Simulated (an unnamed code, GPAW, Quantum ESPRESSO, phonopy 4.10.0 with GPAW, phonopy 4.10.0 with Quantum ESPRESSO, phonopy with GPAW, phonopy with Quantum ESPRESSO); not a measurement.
**TlH3 (Pm-3m): modes at Γ in several programs**

Aim: the zone-centre modes of TlH3 (Pm-3m) from the forces on displaced atoms, in more than one program.

Method: DFT LDA, scalar-relativistic, plane waves, PAW (first level), in the unnamed code.

This is a report of a sequence of runs, with most program output left out.

The structure was built from a prototype and need not be the compound's stable phase.

### Step 1. Set-up

It takes space group Pm-3m (No. 221, cubic). Conventional cell: a = 4.433 Å, b = 4.433 Å, c = 4.433 Å, α = 90.00°, β = 90.00°, γ = 90.00°. Nearest to Tl lie 6 H at 2.22 Å. Nearest to H lie 2 Tl at 2.22 Å. Farther neighbours are not listed.

### Step 2. A probe with smearing

A cheap run with smearing and empty bands tells whether the crystal has a gap, which sets the smearing width and the k meshes later on.

File input.yaml:

```yaml
crystal:
  lattice:
    - [4.4329, 0.0, 0.0]
    - [0.0, 4.4329, 0.0]
    - [0.0, 0.0, 4.4329]
  atoms:
    - { symbol: Tl, position: [0.0, 0.0, 0.0] }
    - { symbol: H, position: [0.5, 0.0, 0.0] }
    - { symbol: H, position: [0.0, 0.5, 0.0] }
    - { symbol: H, position: [0.0, 0.0, 0.5] }
kpoints:
  mp_grid: { grid: [4, 4, 4] }
hamiltonian:
  xc: lda
scf:
  occupations: { method: gaussian, width: 0.1 }
output:
  forces: true
  stress: true
  eigenvalues: true
```

On the command line:

```console
dft run input.yaml --threads 2 --pin off --max-ram 5120MiB --backend cpu --events-out ev --progress --plain --runs-dir out
```

It took 0.43 s on 2 threads of Arm Neoverse V2, shared host; peak memory 0.31 GiB.

Worked out from the results:

```
pressure          : -8.211 GPa
volume per atom   : 21.78 Å³
gap on the k-mesh : 0 eV
```

No gap opens on this mesh, so smearing is kept; the start stands at -8.2 GPa.

### Step 3. Rough relaxation

The start is far from rest, so a first relaxation with loose thresholds takes it most of the way.

Changes to input.yaml since step 2:

```diff
@@ -20 +20,6 @@
   eigenvalues: true
+relax:
+  adjacent_minimum: "off"
+  f_tol: 0.05
+  max_steps: 80
+  cell: { stress_tol: 0.5 }
```

It took 2.3 s on 2 threads; peak memory 0.31 GiB.

Step by step:

| step | energy less that of the first step (eV) | largest force component (eV/Å) | pressure (GPa) | volume (Å³) |
| --- | --- | --- | --- | --- |
| 1 | 0.0000 | 0.0000 | -8.21 | 87.11 |
| 2 | -0.6010 | 0.0000 | -7.27 | 74.98 |
| 3 | -1.0159 | 0.0000 | -4.19 | 64.03 |
| 4 | -1.0888 | 0.0000 | 3.04 | 54.21 |
| 5 | -1.1155 | 0.0000 | 0.04 | 57.30 |
| 6* | -1.1093 | 0.0000 | -0.03 | 57.30 |

Relaxation steps marked * repeat the geometry before them on a plane-wave basis chosen anew for their cell, so energy and pressure can jump there.

Forces are held to the 48 operations that the run works with; a distortion that breaks them can't arise in this run.

| cell as run | before | after | change |
| --- | --- | --- | --- |
| a (Å) | 4.433 | 3.855 | -13.0 % |
| b (Å) | 4.433 | 3.855 | -13.0 % |
| c (Å) | 4.433 | 3.855 | -13.0 % |
| volume (Å³/atom) | 21.78 | 14.33 | -34.2 % |

Final coordinates:

```cif
data_structure
_symmetry_space_group_name_H-M 'P 1'
_symmetry_Int_Tables_number 1
_cell_length_a 3.8553
_cell_length_b 3.8553
_cell_length_c 3.8553
_cell_angle_alpha 90.000
_cell_angle_beta 90.000
_cell_angle_gamma 90.000
_cell_volume 57.30
loop_
_atom_site_label
_atom_site_type_symbol
_atom_site_fract_x
_atom_site_fract_y
_atom_site_fract_z
_atom_site_occupancy
Tl1 Tl 0.00000 0.00000 0.00000 1
H2 H 0.50000 0.00000 0.00000 1
H3 H 0.00000 0.50000 0.00000 1
H4 H 0.00000 0.00000 0.50000 1
```

Worked out from the results:

- pressure: -0.03096 GPa
- volume per atom: 14.33 Å³

### Step 4. Relaxation

Harmonic phonons need atoms free of forces, and the cell at zero pressure is wanted, so the reference level first brings cell and atoms to rest.

File input.yaml:

```yaml
crystal:
  lattice:
    - [3.8552791775, 0.0, 0.0]
    - [0.0, 3.8552791775, 0.0]
    - [0.0, 0.0, 3.8552791775]
  atoms:
    - { symbol: Tl, position: [0.0, 0.0, 0.0] }
    - { symbol: H, position: [0.5, 0.0, 0.0] }
    - { symbol: H, position: [0.0, 0.5, 0.0] }
    - { symbol: H, position: [0.0, 0.0, 0.5] }
kpoints:
  mp_grid: { grid: [12, 12, 12] }
hamiltonian:
  xc: lda
scf:
  occupations: { method: gaussian, width: 0.1 }
output:
  forces: true
  stress: true
  eigenvalues: true
  write_density: true
  write_potential: true
  elf: true
  volumetric_format: npy
relax:
  adjacent_minimum: "off"
  f_tol: 0.005
  max_steps: 80
  cell: { stress_tol: 0.05 }
```

The job ended after 6 s (2 threads; peak memory 0.39 GiB; 12 s of CPU time).

Relaxation path:

| step | energy less that of the first step (eV) | largest force component (eV/Å) | pressure (GPa) | volume (Å³) |
| --- | --- | --- | --- | --- |
| 1 | 0.0000 | 0.0000 | 0.22 | 57.30 |
| 2 | 0.0001 | 0.0000 | -0.09 | 57.67 |
| 3 | 0.0000 | 0.0000 | 0.00 | 57.56 |
| 4* | -0.0002 | 0.0000 | 0.00 | 57.56 |

Relaxation steps marked * repeat the geometry before them on a plane-wave basis chosen anew for their cell, so energy and pressure can jump there.

Forces are held to the 48 operations that the run works with; a distortion that breaks them can't arise in this run.

| conventional cell, symmetrised | before | after | change |
| --- | --- | --- | --- |
| a (Å) | 3.855 | 3.861 | +0.1 % |
| b (Å) | 3.855 | 3.861 | +0.1 % |
| c (Å) | 3.855 | 3.861 | +0.1 % |
| volume (Å³/atom) | 14.33 | 14.39 | +0.4 % |

Worked out from the results:

```yaml
pressure: 0.001704 GPa
volume_per_atom: 14.39 Å³
```

### Step 5. Tight relaxation

Linear response wants forces and stress near zero, so the relaxation is tightened. Mesh or smearing change with it, which can move the cell a little.

input.yaml, the sections that differ from step 4:

```yaml
crystal:
  lattice:
    - [3.8609965203, 0.0, 0.0]
    - [0.0, 3.8609965203, 0.0]
    - [0.0, 0.0, 3.8609965203]
  atoms:
    - { symbol: Tl, position: [0.0, 0.0, 0.0] }
    - { symbol: H, position: [0.5, 0.0, 0.0] }
    - { symbol: H, position: [0.0, 0.5, 0.0] }
    - { symbol: H, position: [0.0, 0.0, 0.5] }
scf:
  occupations: { method: methfessel_paxton, width: 0.15 }
relax:
  adjacent_minimum: "off"
  f_tol: 0.001
  max_steps: 60
  cell: { stress_tol: 0.01 }
# kpoints, hamiltonian, output: as in step 4
```

Run time: 3.2 s. Hardware: 2 threads; peak memory 0.39 GiB; 6.2 s of CPU time.

Little changed from the start: no atom moved by 0.005 Å and no cell edge by 0.1 %.

Numbers from this step:

```yaml
pressure: -2.56e-4 GPa
```

The pressure is down to 2.6e-4 GPa, small enough for phonons.

### Step 6. Reference phonons by linear response

Linear response needs no supercell and no finite shift, so it serves as the reference.

input.yaml, the sections that differ from step 5:

```yaml
scf:
  occupations: { method: fermi_dirac, width: 0.1 }
output:
  eigenvalues: true
phonons:
  method: dfpt
# crystal, kpoints, hamiltonian: as in step 5
# relax: removed
```

Elapsed: 29 s, on 2 threads; peak memory 0.91 GiB.

Worked out from the results:

```yaml
sum_rule_residual_before_enforcement: 1.78e-5 eV/Å²
highest_optical_zone_centre_mode_no_lo_to_term: 1486 cm⁻¹
lowest_optical_zone_centre_mode: 434 cm⁻¹
```

No LO-TO term; unit eigenvectors of the mass-weighted matrix. The modes at Γ (shares of kinetic energy by element, %):

| mode | frequency (cm⁻¹) | symmetry | Tl % | H % |
| --- | --- | --- | --- | --- |
| 1 | 0.0 | T1u | 99 | 1 |
| 2 | 0.0 | T1u | 99 | 1 |
| 3 | 0.0 | T1u | 99 | 1 |
| 4 | 434.0 | T1u | 1 | 99 |
| 5 | 434.0 | T1u | 1 | 99 |
| 6 | 434.0 | T1u | 1 | 99 |
| 7 | 448.7 | T2u | 0 | 100 |
| 8 | 448.7 | T2u | 0 | 100 |
| 9 | 448.7 | T2u | 0 | 100 |
| 10 | 1486.2 | T1u | 0 | 100 |
| 11 | 1486.2 | T1u | 0 | 100 |
| 12 | 1486.2 | T1u | 0 | 100 |

Displacements in mode 5 (434.0 cm⁻¹), the largest set to 1:
```
Tl1  0.00 -0.01 -0.01
H2   0.00  0.53  1.00
H3   0.00  0.15  1.00
H4   0.00  0.53  0.29
```

Displacements in mode 7 (448.7 cm⁻¹), the largest set to 1:
```
Tl1  0.00  0.00  0.00
H2   0.00  0.00  1.00
H3   0.12  0.00 -1.00
H4  -0.12  0.00  0.00
```

The lowest optical mode at Γ lies at 434 cm⁻¹.

### Step 7. Relaxing the cell, GPAW LDA

A level has its own equilibrium cell, which is sought here; levels that aren't relaxed below take the first one's cell. Plane waves don't move with the atoms and converge with the cutoff; the PAW setups add fixed atomic parts.

This step: DFT LDA, scalar-relativistic, plane waves, GPAW PAW setups (GPAW 26.7.0).

File relax.py:

```python
import os
import numpy as np
from ase.io import read, write
from gpaw import GPAW, PW, FermiDirac
from ase.constraints import FixSymmetry
from ase.optimize import BFGS
from ase.filters import FrechetCellFilter

def calculator(label):
    return GPAW(mode=PW(850), xc='LDA', kpts={'size': (12, 12, 12), 'gamma': True}, occupations=FermiDirac(0.1),
                convergence={'forces': 1e-4, 'density': 1e-7}, maxiter=200, txt=label + '.txt')

atoms = read('POSCAR')
atoms.set_constraint(FixSymmetry(atoms, symprec=1e-3))
atoms.calc = calculator('relax')
opt = BFGS(FrechetCellFilter(atoms), trajectory='relax.traj')
if not opt.run(fmax=0.002, steps=80):
    raise RuntimeError('relaxation not converged')
print('cell', atoms.cell.cellpar().round(4), 'volume per atom', round(atoms.get_volume() / len(atoms), 4))
```

File POSCAR:

```
Tl H 
 1.0000000000000000
     3.8609965203000001    0.0000000000000000    0.0000000000000000
     0.0000000000000000    3.8609965203000001    0.0000000000000000
     0.0000000000000000    0.0000000000000000    3.8609965203000001
 Tl  H  
   1   3
Direct
  0.0000000000000000  0.0000000000000000  0.0000000000000000
  0.5000000000000000  0.0000000000000000  0.0000000000000000
  0.0000000000000000  0.5000000000000000  0.0000000000000000
  0.0000000000000000  0.0000000000000000  0.5000000000000000
```

On the command line:

```console
mpirun -n 2 gpaw python relax.py
```

Step by step:

| step | energy less that of the first step (eV) | volume (Å³) |
| --- | --- | --- |
| 1 | 0.0000 | 57.56 |
| 2 | 0.0000 | 57.54 |
| 3 | -0.0003 | 57.19 |

| conventional cell, symmetrised | before | after | change |
| --- | --- | --- | --- |
| a (Å) | 3.861 | 3.853 | -0.2 % |
| b (Å) | 3.861 | 3.853 | -0.2 % |
| c (Å) | 3.861 | 3.853 | -0.2 % |
| volume (Å³/atom) | 14.39 | 14.30 | -0.6 % |

Final coordinates:

```xyz
4
Lattice="3.8527 0.0000 0.0000 0.0000 3.8527 0.0000 0.0000 0.0000 3.8527" Properties=species:S:1:pos:R:3 pbc="T T T"
Tl    0.0000    0.0000    0.0000
H     1.9263    0.0000    0.0000
H     0.0000    1.9263    0.0000
H     0.0000    0.0000    1.9263
```

Worked out from the results:

| Property | Result |
| --- | --- |
| volume per atom | 14.30 Å³ |

Its volume is 0.6 % below that of the first level. The cutoff is raised for this step, since the stress converges more slowly than the forces and a low one would shrink the cell.

### Step 8. Displaced cells, GPAW LDA (own cell)

At the zone centre all cells move alike, so single atoms of the unit cell are moved, by 0.02 Å along the few directions that symmetry leaves unlike.

File forces.py:

```python
import os
import numpy as np
from ase.io import read, write
from gpaw import GPAW, PW, FermiDirac
from glob import glob
from ase.parallel import parprint, world

def calculator(label):
    return GPAW(mode=PW(400), xc='LDA', kpts={'size': (12, 12, 12), 'gamma': True}, occupations=FermiDirac(0.1),
                convergence={'forces': 1e-4, 'density': 1e-7}, maxiter=200, txt=label + '.txt')

forces = []
for name in sorted(glob('POSCAR-*')):
    atoms = read(name, format='vasp')
    atoms.calc = calculator(name.replace('POSCAR', 'disp'))
    forces.append(atoms.get_forces())
    parprint(name, 'energy', round(atoms.get_potential_energy(), 6), 'eV  largest force', round(float(abs(forces[-1]).max()), 5), 'eV/A', flush=True)
if world.rank == 0:
    np.save('forces.npy', np.array(forces))
```

File POSCAR:

```
Tl H 
 1.0000000000000000
     3.8526991999999987    0.0000000000000000    0.0000000000000000
     0.0000000000000000    3.8526991999999987    0.0000000000000000
     0.0000000000000000    0.0000000000000000    3.8526991999999987
 Tl  H  
   1   3
Direct
  0.0000000000000000  0.0000000000000000  0.0000000000000000
  0.5000000000000000  0.0000000000000000  0.0000000000000000
  0.0000000000000000  0.5000000000000000  0.0000000000000000
  0.0000000000000000  0.0000000000000000  0.5000000000000000
```

File displace.py:

```python
import phonopy
from phonopy.interface.calculator import read_crystal_structure, write_supercells_with_displacements

cell, info = read_crystal_structure('POSCAR', interface_mode='vasp')
ph = phonopy.Phonopy(cell, supercell_matrix=[1, 1, 1], primitive_matrix='P')
ph.generate_displacements(distance=0.02)
write_supercells_with_displacements('vasp', ph.supercell, ph.supercells_with_displacements)
ph.save('phonopy_disp.yaml')
print(len(ph.supercells_with_displacements), 'displaced supercells of', len(ph.supercell), 'atoms')
```

On the command line:

```console
python displace.py
mpirun -n 2 gpaw python forces.py
```

Worked out from the results:

- net force left over, by displaced cell: 2.60e-4, 5.00e-5 eV/Å

The largest force component is 0.11 eV/Å. The forces are taken at 400 eV, well under the cutoff of the relaxation, so they carry a larger basis error.

### Step 9. Force constants by phonopy, GPAW LDA (own cell)

Forces over shifts give the constants, symmetry fills in the rest, and the drift of the forces is removed so that the acoustic modes vanish at Γ.

File phonons.py:

```python
import numpy as np
import phonopy

ph = phonopy.load('phonopy_disp.yaml', produce_fc=False, is_nac=False)
f = np.load('forces.npy')
ph.forces = f - f.mean(axis=1, keepdims=True)
ph.produce_force_constants()
ph.symmetrize_force_constants()
ph.run_qpoints([[0, 0, 0]])
print('THz', np.round(ph.qpoints.frequencies[0], 3))
ph.set_irreps([0, 0, 0], degeneracy_tolerance=0.05)
ph.show_irreps()
```

On the command line:

```console
python phonons.py
```

Worked out from the results:

* highest optical zone-centre mode (no LO-TO term): 1483 cm⁻¹
* lowest optical zone-centre mode: 437.3 cm⁻¹

No LO-TO term; unit eigenvectors of the mass-weighted matrix. The modes at Γ (shares of kinetic energy by element, %):

| mode | frequency (cm⁻¹) | symmetry | Tl % | H % |
| --- | --- | --- | --- | --- |
| 1 | 0.0 | T1u | 99 | 1 |
| 2 | 0.0 | T1u | 99 | 1 |
| 3 | 0.0 | T1u | 99 | 1 |
| 4 | 437.3 | T1u | 1 | 99 |
| 5 | 437.3 | T1u | 1 | 99 |
| 6 | 437.3 | T1u | 1 | 99 |
| 7 | 445.7 | T2u | 0 | 100 |
| 8 | 445.7 | T2u | 0 | 100 |
| 9 | 445.7 | T2u | 0 | 100 |
| 10 | 1482.5 | T1u | 0 | 100 |
| 11 | 1482.5 | T1u | 0 | 100 |
| 12 | 1482.5 | T1u | 0 | 100 |

The highest optical mode goes from 1486 cm⁻¹ in the first level to 1483 cm⁻¹, in a cell 0.6 % smaller.

### Step 10. Side by side: unnamed-code LDA and GPAW LDA 400 (own cell)

Both runs label their modes, so like is set beside like.

Worked out from the results:

```
root-mean-square difference : 3.35 cm⁻¹
largest difference          : 3.7 cm⁻¹
```

Optical modes, paired by symmetry label. Frequencies side by side, by row:

| q (reciprocal lattice) | mode | unnamed-code LDA (cm⁻¹) | GPAW LDA 400 (own cell) (cm⁻¹) |
| --- | --- | --- | --- |
| 0 0 0 | 4 | 434 | 437.3 |
| 0 0 0 | 5 | 434 | 437.3 |
| 0 0 0 | 6 | 434 | 437.3 |
| 0 0 0 | 7 | 448.7 | 445.7 |
| 0 0 0 | 8 | 448.7 | 445.7 |
| 0 0 0 | 9 | 448.7 | 445.7 |
| 0 0 0 | 10 | 1486 | 1482 |
| 0 0 0 | 11 | 1486 | 1482 |
| 0 0 0 | 12 | 1486 | 1482 |

The largest difference on the solved modes is 3.7 cm⁻¹, 0.25 % of the first level's highest frequency, on a mode that goes from 1486 to 1482 cm⁻¹.

### Step 11. The level's own cell, Quantum ESPRESSO LDA

A level has its own equilibrium cell, which is sought here; levels that aren't relaxed below take the first one's cell. Plane waves with PseudoDojo NC potentials: the basis doesn't move with the atoms and converges with the cutoff.

This step: DFT LDA, scalar-relativistic, plane waves, PseudoDojo norm-conserving pseudopotentials (Quantum ESPRESSO 7.5).

File relax.py:

```python
import os
import numpy as np
from ase.io import read, write
from ase.calculators.espresso import Espresso, EspressoProfile
from ase.constraints import FixSymmetry
from ase.optimize import BFGS
from ase.filters import FrechetCellFilter

def calculator(label):
    return Espresso(profile=EspressoProfile(command='mpirun -n 2 pw.x -nk 2', pseudo_dir=os.path.abspath('pseudo')), directory=label,
                    pseudopotentials={'Tl': 'Tl.upf', 'H': 'H.upf'}, kpts=(12, 12, 12),
                    input_data=dict(ecutwfc=77.0, ecutrho=308.0, occupations='smearing', smearing='fd', degauss=0.00735, conv_thr=1e-10,
                                    mixing_beta=0.7, electron_maxstep=200, tprnfor=True, tstress=True))

atoms = read('POSCAR')
atoms.set_constraint(FixSymmetry(atoms, symprec=1e-3))
atoms.calc = calculator('relax')
opt = BFGS(FrechetCellFilter(atoms), trajectory='relax.traj')
if not opt.run(fmax=0.002, steps=80):
    raise RuntimeError('relaxation not converged')
print('cell', atoms.cell.cellpar().round(4), 'volume per atom', round(atoms.get_volume() / len(atoms), 4))
```

File POSCAR:

```
Tl H 
 1.0000000000000000
     3.8609965203000001    0.0000000000000000    0.0000000000000000
     0.0000000000000000    3.8609965203000001    0.0000000000000000
     0.0000000000000000    0.0000000000000000    3.8609965203000001
 Tl  H  
   1   3
Direct
  0.0000000000000000  0.0000000000000000  0.0000000000000000
  0.5000000000000000  0.0000000000000000  0.0000000000000000
  0.0000000000000000  0.5000000000000000  0.0000000000000000
  0.0000000000000000  0.0000000000000000  0.5000000000000000
```

On the command line:

```console
python relax.py
```

Little changed from the start: no atom moved by 0.005 Å and no cell edge by 0.1 %.

Worked out from the results:

- volume per atom: 14.37 Å³

Its volume is 0.1 % below that of the first level. The cutoff is raised for this step, since the stress converges more slowly than the forces and a low one would shrink the cell.

### Step 12. Forces on displaced atoms, Quantum ESPRESSO LDA (own cell)

File forces.py:

```python
import os
import numpy as np
from ase.io import read, write
from ase.calculators.espresso import Espresso, EspressoProfile
from glob import glob

def calculator(label):
    return Espresso(profile=EspressoProfile(command='mpirun -n 2 pw.x -nk 2', pseudo_dir=os.path.abspath('pseudo')), directory=label,
                    pseudopotentials={'Tl': 'Tl.upf', 'H': 'H.upf'}, kpts=(12, 12, 12),
                    input_data=dict(ecutwfc=62.0, ecutrho=248.0, occupations='smearing', smearing='fd', degauss=0.00735, conv_thr=1e-10,
                                    mixing_beta=0.7, electron_maxstep=200, tprnfor=True, tstress=False))

forces = []
for name in sorted(glob('POSCAR-*')):
    atoms = read(name, format='vasp')
    atoms.calc = calculator(name.replace('POSCAR', 'disp'))
    forces.append(atoms.get_forces())
    print(name, 'energy', round(atoms.get_potential_energy(), 6), 'eV  largest force', round(float(abs(forces[-1]).max()), 5), 'eV/A', flush=True)
np.save('forces.npy', np.array(forces))
```

File POSCAR:

```
Tl H 
 1.0000000000000000
     3.8595706000000001    0.0000000000000000    0.0000000000000000
     0.0000000000000000    3.8595706000000001    0.0000000000000000
     0.0000000000000000    0.0000000000000000    3.8595706000000001
 Tl  H  
   1   3
Direct
  0.0000000000000000  0.0000000000000000  0.0000000000000000
  0.5000000000000000  0.0000000000000000  0.0000000000000000
  0.0000000000000000  0.5000000000000000  0.0000000000000000
  0.0000000000000000  0.0000000000000000  0.5000000000000000
```

displace.py is that of step 8.

On the command line:

```console
python displace.py
python forces.py
```

The largest force component is 0.11 eV/Å.

### Step 13. Force constants by phonopy, Quantum ESPRESSO LDA (own cell)

phonons.py is that of step 9.

On the command line:

```console
python phonons.py
```

Numbers from this step:

```
highest optical zone-centre mode (no LO-TO term) : 1489 cm⁻¹
lowest optical zone-centre mode                  : 431.1 cm⁻¹
```

No LO-TO term; unit eigenvectors of the mass-weighted matrix. Modes at Γ, with each element's share of the kinetic energy:

| mode | frequency (cm⁻¹) | symmetry | Tl % | H % |
| --- | --- | --- | --- | --- |
| 1 | 0.0 | T1u | 99 | 1 |
| 2 | 0.0 | T1u | 99 | 1 |
| 3 | 0.0 | T1u | 99 | 1 |
| 4 | 431.1 | T1u | 1 | 99 |
| 5 | 431.1 | T1u | 1 | 99 |
| 6 | 431.1 | T1u | 1 | 99 |
| 7 | 445.1 | T2u | 0 | 100 |
| 8 | 445.1 | T2u | 0 | 100 |
| 9 | 445.1 | T2u | 0 | 100 |
| 10 | 1489.2 | T1u | 0 | 100 |
| 11 | 1489.2 | T1u | 0 | 100 |
| 12 | 1489.2 | T1u | 0 | 100 |

The highest optical mode goes from 1486 cm⁻¹ in the first level to 1489 cm⁻¹, in a cell 0.1 % smaller, which alone would push it that way.

(Part 1 of 2 ends here.)

[Host names and launcher messages were left out of these logs when they were recorded.]

[Logs are printed without paths, hosts, clocks, repeated set-up lines and the standing remarks that a program may print on its own settings, such as how far it seeks lower states.]

[Hosts, paths, dates, database ids (printed as entryN), source tags and the programs' standing remarks are cut or masked in the printed files.]
